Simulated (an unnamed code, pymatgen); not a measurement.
**Indexing a powder pattern**

The list is the powder pattern of one crystalline phase, taken with neutrons of λ = 1.225 Å. It contains Zn and Fe.

Simulated with pymatgen: kinematic powder neutron diffraction, constant wavelength, bound coherent scattering lengths of natural elements, Lorentz factor 1/(sin² θ cos θ), nuclear scattering alone; no thermal factor. Listed are lines of intensity 0.1 or more between 5° and 120°, the first 20.

2θ in degrees (relative intensity): 21.054 (36), 24.358 (0.8), 34.717 (100), 40.956 (31), 42.865 (0.4), 49.913 (26), 54.747 (19), 56.293 (0.7), 62.230 (74), 66.474 (19), 73.267 (30), 77.224 (23), 78.528 (0.6), 83.692 (51), 87.528 (10), 88.804 (0.4), 93.907 (16), 97.753 (19), 99.042 (0.4), 104.251 (89)

Find the lattice, the cell and the symmetry.

Take 1/d² = (2 sin θ/λ)² for each line. The values are whole multiples N of one number, 0.029658 Å⁻², so the metric is cubic with N = h² + k² + l².

| 2θ (°) | 1/d² (Å⁻²) | N | hkl | a = d√N (Å) |
| --- | --- | --- | --- | --- |
| 21.054 | 0.08897 | 3 | 111 | 5.8067 |
| 24.358 | 0.11864 | 4 | 200 | 5.8066 |
| 34.717 | 0.23727 | 8 | 220 | 5.8067 |
| 40.956 | 0.32625 | 11 | 311 | 5.8066 |
| 42.865 | 0.35591 | 12 | 222 | 5.8066 |
| 49.913 | 0.47454 | 16 | 400 | 5.8066 |
| 54.747 | 0.56351 | 19 | 331 | 5.8066 |
| 56.293 | 0.59316 | 20 | 420 | 5.8067 |
| 62.230 | 0.71181 | 24 | 422 | 5.8066 |
| 66.474 | 0.80078 | 27 | 511, 333 | 5.8066 |
| 73.267 | 0.94906 | 32 | 440 | 5.8067 |
| 77.224 | 1.03805 | 35 | 531 | 5.8066 |
| 78.528 | 1.06770 | 36 | 442, 600 | 5.8067 |
| 83.692 | 1.18634 | 40 | 620 | 5.8066 |
| 87.528 | 1.27529 | 43 | 533 | 5.8067 |
| 88.804 | 1.30496 | 44 | 622 | 5.8067 |
| 93.907 | 1.42359 | 48 | 444 | 5.8067 |
| 97.753 | 1.51257 | 51 | 711, 551 | 5.8067 |
| 99.042 | 1.54224 | 52 | 640 | 5.8067 |
| 104.251 | 1.66087 | 56 | 642 | 5.8067 |

Cell: a = 5.8067 Å; volume 195.8 Å³.

All indices obey h, k, l all odd or all even, so the lattice is face-centred (F). The space group sets no further condition on zones or rows. Absences alone leave F23, Fm-3, F432, F-43m and Fm-3m; intensities must choose among them.

The lines alone don't give the cell's content. In the model, 4 formula units of Zn2Fe fill the cell, 16.3 Å³ a site, density 6.33 g/cm³.

Structure used (Zn2Fe, Fm-3m (no. 225)):

| site | atom | x | y | z |
| --- | --- | --- | --- | --- |
| 8c | Zn | 1/4 | 3/4 | 3/4 |
| 4a | Fe | 0 | 0 | 0 |

The structure is made up (other elements in a known structure type) and was relaxed with DFT (PBE) in that symmetry; it need not be stable.

What the underlying runs cost (Zn2Fe), all on 4 threads of AMD EPYC 9R14 (Zen 4), shared host:

| program | run | level | atoms | k-mesh | cutoff | wall time |
| --- | --- | --- | --- | --- | --- | --- |
| pymatgen | neutron powder pattern | – | – | – | – | 1.4 s |
| unnamed code | cell relaxation | PBE, spin-polarised | 3 | 9×9×9 | 420 eV | 9.2 s |

[A formula made up here can match a known compound.]
